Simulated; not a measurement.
**Te2As (built on the sites of a database entry of BiO2): a soft mode frozen in**

Wanted: the energy along a soft mode of Te2As (built on the sites of a database entry of BiO2) and the structure at the end.

Method: DFT LDA, scalar-relativistic, plane waves, PAW.

The structure was built from a prototype and need not be the compound's stable phase.

## (1) The starting structure

The structure is cubic, space group Fm-3m (No. 225). Conventional cell: a = 6.936 Å, b = 6.936 Å, c = 6.936 Å, α = 90.00°, β = 90.00°, γ = 90.00°. Nearest to As lie 8 Te at 3.00 Å. Nearest to Te lie 4 As at 3.00 Å. Farther neighbours and most contacts between anions are not listed.

## (2) The dispersion

The cell comes from relaxations at this level that are not shown. Stability and thermal properties need the whole zone. Linear response on a 2×2×2 q mesh gives force constants as far as a supercell of that size would.

Input file input.yaml:

```yaml
crystal:
  lattice:
    - [0.0, 3.4682328996, 3.4682328996]
    - [3.4682328996, 0.0, 3.4682328996]
    - [3.4682328996, 3.4682328996, 0.0]
  atoms:
    - { symbol: As, position: [0.0, 0.0, 0.0] }
    - { symbol: Te, position: [0.75, 0.75, 0.75] }
    - { symbol: Te, position: [0.25, 0.25, 0.25] }
kpoints:
  mp_grid: { grid: [10, 10, 10] }
hamiltonian:
  xc: lda
scf:
  occupations: { method: methfessel_paxton, width: 0.15 }
output:
  eigenvalues: true
phonons:
  method: dfpt
  qmesh: [2, 2, 2]
  temperatures: { t_max: 1000, t_step: 50 }
  qpath:
    path:
      - [[0.0, 0.0, 0.0], [0.5, 0.0, 0.5], [0.625, 0.25, 0.625]]
      - [[0.375, 0.375, 0.75], [0.0, 0.0, 0.0], [0.5, 0.5, 0.5], [0.5, 0.25, 0.75], [0.5, 0.0, 0.5]]
    npoints: 10
```

Started as:

```console
> dft run input.yaml --threads 8 --pin off --max-ram 14336MiB --backend cpu --events-out ev --progress --plain --runs-dir out
```

Numbers of over 12 decimals in the logs are rounded to 6 here.

The program printed:

```text
Engine: dft, aarch64-unknown-linux-gnu
Pseudopotentials: kind: paw
Pseudopotential: As, paw, valence charge 15, recommended cutoff 420 eV (normal), As.paw
Pseudopotential: Te, paw, valence charge 16, recommended cutoff 420 eV (normal), Te.paw
Functional definition: SPW92
  exchange = slater_x
  correlation = pw_c
Crystal: 3 atoms, lattice volume = 83.436 Å³
Basis set: ecut = 420 eV, 1639 PW (Γ), exchange–correlation on 72×72×72 points (8 copies of the dense FFT grid, shifted against one another)
Bands: 29, of which v1, the nominal top of the filled ones, is band 24 counted from 1 (23 counted from 0)
Symmetry: 48 space group operations
k-points: 47 of 1000
Non-local potential: As, projectors of the file, l = 0: 2, l = 1: 2, l = 2: 3, l = 3: 1
Non-local potential: Te, projectors of the file, l = 0: 2, l = 1: 2, l = 2: 2, l = 3: 2
PAW form: soft (Blöchl's): semilocal exchange-correlation on the pseudo side does not see the compensation charge
PAW frozen core: As, regenerated for the run's functional, and the local potential with it (the file was generated under x = pbe(κ = 0.804, μ = 0.219515), c = pbe(β = 0.066725))
PAW frozen core: Te, regenerated for the run's functional, and the local potential with it (the file was generated under x = pbe(κ = 0.804, μ = 0.219515), c = pbe(β = 0.066725))
PAW one-centre angular grid: As, 590 points (default); XC on 64 Gauss nodes
PAW one-centre angular grid: Te, 590 points (default); XC on 64 Gauss nodes
Initial density: superposition of atomic densities (neutral atoms: chi_scale 0, normalization atom), corrected by the library's trained network
Initial wavefunctions: pseudopotential atomic-orbital guess
Functional: x = slater, c = lda
SCF iter   1: F=—  HF=-18427.063825 eV  |F-HF|=—  |Δ(HF+E_count)|=         —  Δρ=6.42e-3  dr2=5.28e-2  ethr=1.77e-3  ⟨swp⟩=6.6  Hψ=5883  notcnv=0
preconditioner: auto → LDOS  [metal: Δε(μ)=0.044 eV  Ē_g=9.076 eV  σ=0.150 eV  W_gap=0.24  n_scr=14 (ndim 8)  ℏωp=16.8 eV  f_vac=0.052  D(μ)=2.75/eV (n_scr^D=14)  β→1.0]
SCF iter   2: F=—  HF=-18427.047265 eV  |F-HF|=—  |Δ(HF+E_count)|=   1.66e-2  S|Δr|=    0.00e0  Δρ=9.47e-4  dr2=8.55e-4  ethr=1.12e-4  ⟨swp⟩=1.4  Hψ=1757  notcnv=0  defer=1
SCF iter   3: F=—  HF=-18427.047219 eV  |F-HF|=—  |Δ(HF+E_count)|=   4.58e-5  S|Δr|=    0.00e0  Δρ=4.48e-4  dr2=2.21e-4  ethr=1.82e-6  ⟨swp⟩=3.0  Hψ=2878  notcnv=0  defer=1
SCF iter   4: F=—  HF=-18427.046860 eV  |F-HF|=—  |Δ(HF+E_count)|=   3.59e-4  S|Δr|=    0.00e0  Δρ=1.40e-4  dr2=1.25e-5  ethr=4.70e-7  ⟨swp⟩=2.0  Hψ=1964  notcnv=0  defer=1
SCF iter   5: F=—  HF=-18427.046859 eV  |F-HF|=—  |Δ(HF+E_count)|=   1.14e-6  S|Δr|=    0.00e0  Δρ=1.84e-5  dr2=3.72e-7  ethr=2.66e-8  ⟨swp⟩=2.0  Hψ=1958  notcnv=0  defer=1
SCF iter   6: F=—  HF=-18427.046859 eV  |F-HF|=—  |Δ(HF+E_count)|=   5.00e-9  S|Δr|=    0.00e0  Δρ=3.49e-6  dr2=1.09e-8  ethr=7.91e-10  ⟨swp⟩=2.3  Hψ=2420  notcnv=0  defer=1
SCF iter   7: F=—  HF=-18427.046859 eV  |F-HF|=—  |Δ(HF+E_count)|=   1.79e-9  S|Δr|=    0.00e0  Δρ=7.88e-7  dr2=4.13e-10  ethr=2.31e-11  ⟨swp⟩=2.0  Hψ=2438  notcnv=0  defer=1
SCF iter   8: F=—  HF=-18427.046859 eV  |F-HF|=—  |Δ(HF+E_count)|=  2.84e-10  S|Δr|=    0.00e0  Δρ=1.61e-7  dr2=1.51e-11  ethr=1.00e-12  ⟨swp⟩=2.0  Hψ=2439  notcnv=0  defer=1
SCF iter   9: F=-18427.046859 eV  HF=-18427.046859 eV  |F-HF|=3.64e-12  |Δ(HF+E_count)|=    0.00e0  S|Δr|=    0.00e0  Δρ=2.30e-8  dr2=3.15e-13  ethr=1.00e-12  ⟨swp⟩=9.4  Hψ=6391  notcnv=0
SCF 1 converged in 9 iterations: F = -18427.046859 eV  dr2 = 3.15e-13
  greatest PAW one-centre occupation: 0.999 electrons in one spin orbital (limit 2), on the As atom at site 0 (counted from 0), in its partial waves of l = 2
phonons: the bands overlap, so this run is a metal and interpolates without the dipole-dipole term. If the crystal is really an insulator or semiconductor, its LO-TO splitting is missing
NSCF: frozen V_eff on 47 k-points
WARN: eigensolver did not converge in 2 slots of this pass, the one above among them; of largest residual over every band (k=29): 1 band(s) unlocked (lowest unlocked band 28, counted from 0; max residual 3.27e-4 eV among the unlocked bands, 3.27e-4 eV over every band); of lowest unlocked band (k=26): band 28
NSCF: frozen V_eff on 102 k-points
DFPT response loops at q = (0, 0, 0) (fractional): preconditioner auto → Kerker (q_TF=auto, 2.479 Å⁻¹) (partly filled bands, converged f_vac=0.054); β = 1.00, the filter's whole step (`scf.mixing.beta` (0.50) is not read by the response loops under this deck's `scf.mixing.preconditioner`; to damp them name `kerker` or `kerker_dos`, under which they read `scf.mixing.beta`, and type it under 1.00, their step now; both keys bind the ground state too); Broyden in place of MSR1
NSCF: frozen V_eff on 564 k-points
DFPT response loops at q = (0, 0, -0.5) (fractional): mixed as the last ones told, above
NSCF: frozen V_eff on 342 k-points
DFPT response loops at q = (0, -0.5, -0.5) (fractional): mixed as the last ones told, above
SCF converged after 9 iterations
Stability not checked: this state was not tested for a lower state beside it, because cold or Methfessel-Paxton smearing, or corrected tetrahedra, fill the levels in a way that the test cannot read (fill_not_monotonic; see scf.lower_state_search)
Free energy (F): -18427.046859 eV
Harris-Foulkes:  -18427.046859 eV  (|F-HF|=3.64e-12)
Internal energy: -18427.042062 eV  (E = F + TS)
E sigma→0 (E₀):  -18427.045659 eV
Entropy (-TS):   -0.004797 eV (-1.599 meV/atom)
Fermi energy:    10.090676 eV
--- Per-component energies (eV) ---
  E_band       = -739.556710
  E_kinetic    = 466.670018
  E_local      = -4168.072016  (includes V_loc(G=0)·N_el)
  E_nonlocal   = -1275.892505
  E_hartree    = 2530.953377
  E_xc         = -327.378373
  E_vxc        = -289.985062  (∫ρ·V_xc dr)
  E_paw        = -10771.204823  (= ΣΔE_a)
  E_vpaw       = -534.183626  (= ΣTr[D̂ρ^β])
  E_aug_tail   = -0.000290  (compensation charges beyond the density's cutoff)
  E_ewald      = -4885.550002
  E_core_change = 3.432552  (= ΣΔE_core)
  E_smearing   = -0.004797  (= −TS)
  E_closure    = -0.000000  (closes the sum)
  Σ components = -18427.046859   (vs F -18427.046859, Δ=0.00e0)
--- Band table (eV; the first three rows and the last of 47) ---
  k-point 0: bands = [... 20 lower, 6.5760, 6.9472, 6.9472, 6.9472, 11.0469, 11.0469, 11.0469, 14.3117, ... 1 higher]
  k-point 1: bands = [... 20 lower, 6.3321, 7.1930, 7.1930, 7.8311, 10.9414, 10.9626, 10.9626, 14.6932, ... 1 higher]
  k-point 2: bands = [... 20 lower, 6.0765, 7.4542, 7.4542, 8.9371, 10.9034, 10.9272, 10.9272, 15.6255, ... 1 higher]
  k-point 46: bands = [... 20 lower, 7.2361, 7.3652, 10.6870, 10.8355, 11.2878, 11.8783, 12.0797, 15.8743, ... 1 higher]
--- Phonons (Γ-DFPT): 2 representative perturbations + reference (Σ response iterations 6) ---
  ASR residual: 4.795e-5 → 0.000e0 eV/Å²; symmetrization residual: 6.995e-7 eV/Å²
  ASR residual per site (eV/Å²): 4.79e-5 2.18e-5 2.18e-5
  Γ frequencies (cm⁻¹): 0.00 0.00 0.00 50.11 50.11 50.11 84.47 84.47 84.47
--- Phonons (arbitrary-q DFPT): 3 irreducible q on the 2×2×2 mesh ---
  q = [0.0000, 0.0000, 0.0000] (star 1, of the zone-centre solve; hermiticity 7.74e-7, symmetrization 2.30e-11): -0.00 0.00 0.00 50.11 50.11 50.11 84.47 84.47 84.47
  q = [0.0000, 0.0000, -0.5000] (star 4, 2 solved perturbations on 282 of 1000 k-point pairs; hermiticity 8.95e-6, symmetrization 3.28e-11): -51.25 -38.26 -38.26 25.66 25.66 49.34 49.34 75.05 91.95
  q = [0.0000, -0.5000, -0.5000] (star 3, 4 solved perturbations in 546 linear systems a pass and spin channel, the states on 171 of 1000 k-point pairs; hermiticity 3.12e-6, symmetrization 2.81e-12): -72.46 -61.19 -61.19 43.50 43.50 62.92 86.98 86.98 108.26
  sum rule: each row above includes the acoustic sum rule's correction from the zone centre's row sums; it moved no ω² by more than (0.42 cm⁻¹)²
  mesh force constants: q→R imaginary residual 1.12e-16; ASR residual 4.795e-5 → 0.000e0 eV/Å²; symmetrization residual 2.220e-15 eV/Å²
  interpolated dispersion: 62 rows × 9 modes
  density of states and harmonic sums: on the 16×16×16 q-mesh, interpolated from the force constants of a 2×2×2 supercell (no non-analytic term)
  largest difference from the sums on the solved wave vectors: F 1.44e-2 eV, S 4.14e-5 and C_V 1.54e-5 eV/K
  zero-point energy: 0.021617 eV/cell   skipped modes (ω ≤ 0): 431, of them read as no rigid motion or as one in doubt: 428 (3.178e0 modes/cell left out, lowest -72.46 cm⁻¹)   left out of the sums: 3.53e-1 of the cell's modes: C_V's classical limit lies that fraction below 3 k_B per atom; for a crystal, a wire or a layer, F and S can be off by more, and a phonons.interpolated_qmesh denser along its periods is the remedy for the sampling
```

Wall time 52 s (8 threads of Arm Neoverse V1, shared host); peak memory 1.8 GiB.

Reading the cycles: dr2 is the Hartree energy of the density residual (eV), the measure of convergence; HF is the Harris–Foulkes estimate of the energy, which meets the free energy F at convergence.

Numbers from this step:

```
volume per atom                                         : 27.81 Å³
gap on the k-mesh                                       : 0 eV
sum-rule residual before enforcement                    : 4.79e-5 eV/Å²
lowest frequency on the path                            : -72.46 cm⁻¹
point group                                             : m-3m
highest frequency on the path or at a solved wavevector : 108.3 cm⁻¹
highest optical mode at the zone centre (no LO-TO term) : 84.47 cm⁻¹
lowest optical zone-centre mode                         : 50.11 cm⁻¹
lowest mode on the q mesh (acoustic modes at Γ apart)   : -72.46 cm⁻¹
```

Frequencies (cm⁻¹) solved at each irreducible wavevector; negative means imaginary. Frequencies by wavevector, by row:

```csv
q in reciprocal lattice units,star,mode 1,mode 2,mode 3,mode 4,mode 5,mode 6,mode 7,mode 8,mode 9
0 0 0,1,0,0,0,50.1,50.1,50.1,84.5,84.5,84.5
0 0 -0.5,4,-51.2,-38.3,-38.3,25.7,25.7,49.3,49.3,75,92
0 -0.5 -0.5,3,-72.5,-61.2,-61.2,43.5,43.5,62.9,87,87,108.3
```

Interpolated from a 2×2×2 q mesh. Phonon branches along the path, in cm⁻¹:

```
    point  branch 1  branch 2  branch 3  branch 4  branch 5  branch 6  branch 7  branch 8  branch 9
        Γ         0         0         0        50        50        50        84        84        84
  halfway       -36       -36        22        29        29        53        76        84        84
        X       -72       -61       -61        44        44        63        87        87       108
  halfway       -70       -60       -59        37        39        62        85        88       106
        U       -62       -55       -53        16        27        61        78        88       101
jump to K       -62       -55       -53        16        27        61        78        88       101
  halfway       -37       -20        12        13        47        48        67        71        87
        Γ         0         0         0        50        50        50        84        84        84
  halfway         2         6         6        33        33        57        67        67        86
        L       -51       -38       -38        26        26        49        49        75        92
  halfway       -53       -48       -36       -28        -9        63        64        85        94
        W       -61       -47       -46       -27       -27        71        71        94        98
  halfway       -66       -61       -54        25        36        63        82        89       104
        X       -72       -61       -61        44        44        63        87        87       108
```

The phonon branches as a text plot (rows in cm⁻¹):

```
    105 |         *********                                 *****
     97 |        *         **                        *******
     89 |       * ********** ****            ********  *** ******
     82 |*********     ***  ***  ************       ***      **
     74 |  *   *          **   ***  *     **   *****      ***
     67 |   ***             ***** **        ***       **** ***
     59 |        **************  *          ***     ***       ***
     52 |********              *     ****      *****
     44 | ***     *****         ******   ***                   **
     37 |       **     **      *  ***     **                  *
     29 |  **  *        ***      *  *    * *******           **
     22 |    ***         * * **   **              **        *
     14 | ***             * *   ******  ****       **        *
      7 | *                          *  *   *        *
     -1 |*                            **    *
     -8 |                      *                      *
    -16 |    **            *                        *  *   *
    -24 |                   ******           *       *  *** *
    -31 |                    ***             ***      ****
    -39 |      **           *** *             * *********  *
    -46 |       *          *****               *    ******* *
    -54 |        *      *****                   ********   * **
    -61 |         *********                             *********
    -69 |         *******                                     ***
         Γ           X  U|K            Γ         L        W     X
```

Symmetry leaves 3 wavevectors to solve. The lowest mode among them, the acoustic zeros apart, lies at q = (0, -0.5, -0.5) and is imaginary, 72.5i cm⁻¹, so the energy falls along it.

## (3) The mode frozen in, largest atomic shift 0 Å

The mode followed lies at q = (0, -0.5, -0.5) with frequency 61.2i cm⁻¹ and is 2-fold degenerate, one of the unstable modes though not the softest. At small amplitude the distorted cell has space group no. 59 by a symmetry search on the positions. The undistorted cell that holds it gives the zero of energy on the same k mesh.

System of this step: Te2As (built on the sites of a database entry of BiO2). Symmetry: Fm-3m, No. 225, cubic system. The conventional cell has a = 6.936 Å, b = 6.936 Å, c = 6.936 Å, α = 90.00°, β = 90.00°, γ = 90.00°. Nearest to As lie 8 Te at 3.00 Å. Nearest to Te lie 4 As at 3.00 Å. Farther neighbours and most contacts between anions are not listed.

Input file input.yaml:

```yaml
crystal:
  lattice:
    - [0.0, -3.4682328996, -3.4682328996]
    - [0.0, 3.4682328996, -3.4682328996]
    - [6.9364657992, 0.0, 0.0]
  atoms:
    - { symbol: As, position: [0.5, 0.5, 0.5] }
    - { symbol: As, position: [0.0, 0.0, 0.0] }
    - { symbol: Te, position: [0.0, 0.5, 0.25] }
    - { symbol: Te, position: [0.5, 0.0, 0.75] }
    - { symbol: Te, position: [0.0, 0.5, 0.75] }
    - { symbol: Te, position: [0.5, 0.0, 0.25] }
kpoints:
  mp_grid: { grid: [6, 6, 4] }
hamiltonian:
  xc: lda
scf:
  occupations: { method: methfessel_paxton, width: 0.15 }
output:
  forces: true
  stress: true
  eigenvalues: true
```

The program printed:

```text
[...]
Crystal: 6 atoms, lattice volume = 166.872 Å³
Basis set: ecut = 420 eV, 3299 PW (Γ)
Bands: 57, of which v1, the nominal top of the filled ones, is band 47 counted from 1 (46 counted from 0)
Symmetry: 32 space group operations
[...]
k-points: 30 of 144
[...]
k-point 0: bands = [... 43 lower, 6.9499, 6.9499, 10.1451, 10.5849, 10.5849, 11.0447, 11.0482, 11.0482, ... 6 higher]
  k-point 1: bands = [... 43 lower, 7.8804, 7.8804, 9.8188, 9.9801, 9.9801, 10.1560, 10.5455, 11.3598, ... 6 higher]
  k-point 2: bands = [... 43 lower, 8.6727, 8.9552, 8.9552, 8.9552, 8.9552, 9.4780, 9.4780, 12.0743, ... 6 higher]
  k-point 29: bands = [... 43 lower, 7.4789, 10.5325, 10.5325, 10.8911, 10.8911, 11.2262, 11.2262, 12.0024, ... 6 higher]
[key lines of the parts left out:]
SCF converged after 6 iterations
Free energy (F): -36854.144545 eV
Fermi energy:    10.061488 eV
P = ⅓ Tr σ = -0.1157 GPa (-1.157 kbar)
```

Wall time 2.2 s (8 threads); peak memory 0.73 GiB; 15 s of CPU time.

This step gave:

* pressure: -0.1157 GPa
* energy from the undistorted cell: 0 meV/atom

The run ends at a pressure of -0.12 GPa.

## (4) The mode frozen in, largest atomic shift 0.45 Å

The atoms are moved along the unstable eigenvector, the largest shift by 0.45 Å, with the cell fixed.

input.yaml, the sections that differ from step 3:

```yaml
crystal:
  lattice:
    - [0.0, -3.4682328996, -3.4682328996]
    - [0.0, 3.4682328996, -3.4682328996]
    - [6.9364657992, 0.0, 0.0]
  atoms:
    - { symbol: As, position: [0.4082535514, 0.5, 0.5] }
    - { symbol: As, position: [0.0917464486, 0.0, 0.0] }
    - { symbol: Te, position: [-0.0156288062, 0.5, 0.25] }
    - { symbol: Te, position: [0.5156288062, 0.0, 0.75] }
    - { symbol: Te, position: [-0.0156288062, 0.5, 0.75] }
    - { symbol: Te, position: [0.5156288062, 0.0, 0.25] }
# kpoints, hamiltonian, scf, output: as in step 3
```

The program printed:

```text
[...]
Crystal: 6 atoms, lattice volume = 166.872 Å³
Basis set: ecut = 420 eV, 3299 PW (Γ)
Bands: 57, of which v1, the nominal top of the filled ones, is band 47 counted from 1 (46 counted from 0)
Symmetry: 8 space group operations
[...]
k-points: 48 of 144
[...]
k-point 0: bands = [... 43 lower, 7.2086, 7.2912, 10.5124, 10.6292, 10.6838, 10.9454, 11.1084, 11.1171, ... 6 higher]
  k-point 1: bands = [... 43 lower, 7.8227, 8.1343, 10.0059, 10.1351, 10.2894, 10.3212, 10.5981, 10.9066, ... 6 higher]
  k-point 2: bands = [... 43 lower, 8.3433, 9.0373, 9.0373, 9.1858, 9.1858, 10.0301, 10.0301, 11.5297, ... 6 higher]
  k-point 47: bands = [... 43 lower, 7.5676, 10.4587, 10.4587, 10.6041, 10.6041, 11.1552, 11.1552, 12.2091, ... 6 higher]
[key lines of the parts left out:]
SCF converged after 6 iterations
Free energy (F): -36854.248754 eV
Fermi energy:    10.000617 eV
P = ⅓ Tr σ = 1.4010 GPa (14.010 kbar)
```

Wall time 3.5 s (8 threads); peak memory 0.8 GiB; 26 s of CPU time.

This step gave:

| Quantity | Value |
| --- | --- |
| pressure | 1.401 GPa |
| energy from the undistorted cell | -17.45 meV/atom |

The energy, extrapolated to zero smearing, is -17.45 meV/atom against the undistorted cell.

The run ends at a pressure of 1.40 GPa, with forces up to 0.24 eV/Å.

## (5) Energy along the mode, all amplitudes (two of the runs are shown above)

An imaginary frequency means negative curvature, so the energy should fall and then rise again as anharmonic terms take over.

Numbers from this step:

- depth at the lowest point sampled: 17.45 meV/atom
- largest atomic shift at that point: 0.45 Å

Table of energy from the parent by largest atomic shift:

```
largest atomic shift (Å)  energy from the parent (meV/atom)
                   0.000                                  0
                   0.040                             -0.252
                   0.080                             -0.998
                   0.140                              -2.97
                   0.220                              -6.76
                   0.320                              -13.0
                   0.450                              -17.5
                   0.600                              -8.86
```

Displacement at unit largest shift by atom:

```csv
atom,x (Å),y (Å),z (Å),size
As1,0.000,0.707,0.707,1.000
As2,0.000,-0.707,-0.707,1.000
Te3,0.000,0.120,0.120,0.170
Te4,0.000,-0.120,-0.120,0.170
Te5,0.000,0.120,0.120,0.170
Te6,0.000,-0.120,-0.120,0.170
```

The lowest of the steps tried is at 0.45 Å, 17.5 meV/atom below the parent; the bottom of the well need not coincide with a step.

(Continued in part 2 of 3.)

[Logs are printed without paths, hosts, clocks, repeated set-up lines and the standing remarks that a program may print on its own settings, such as how far it seeks lower states.]

[Hosts, paths, dates, database ids (printed as entryN), source tags and the programs' standing remarks are cut or masked in the printed files.]
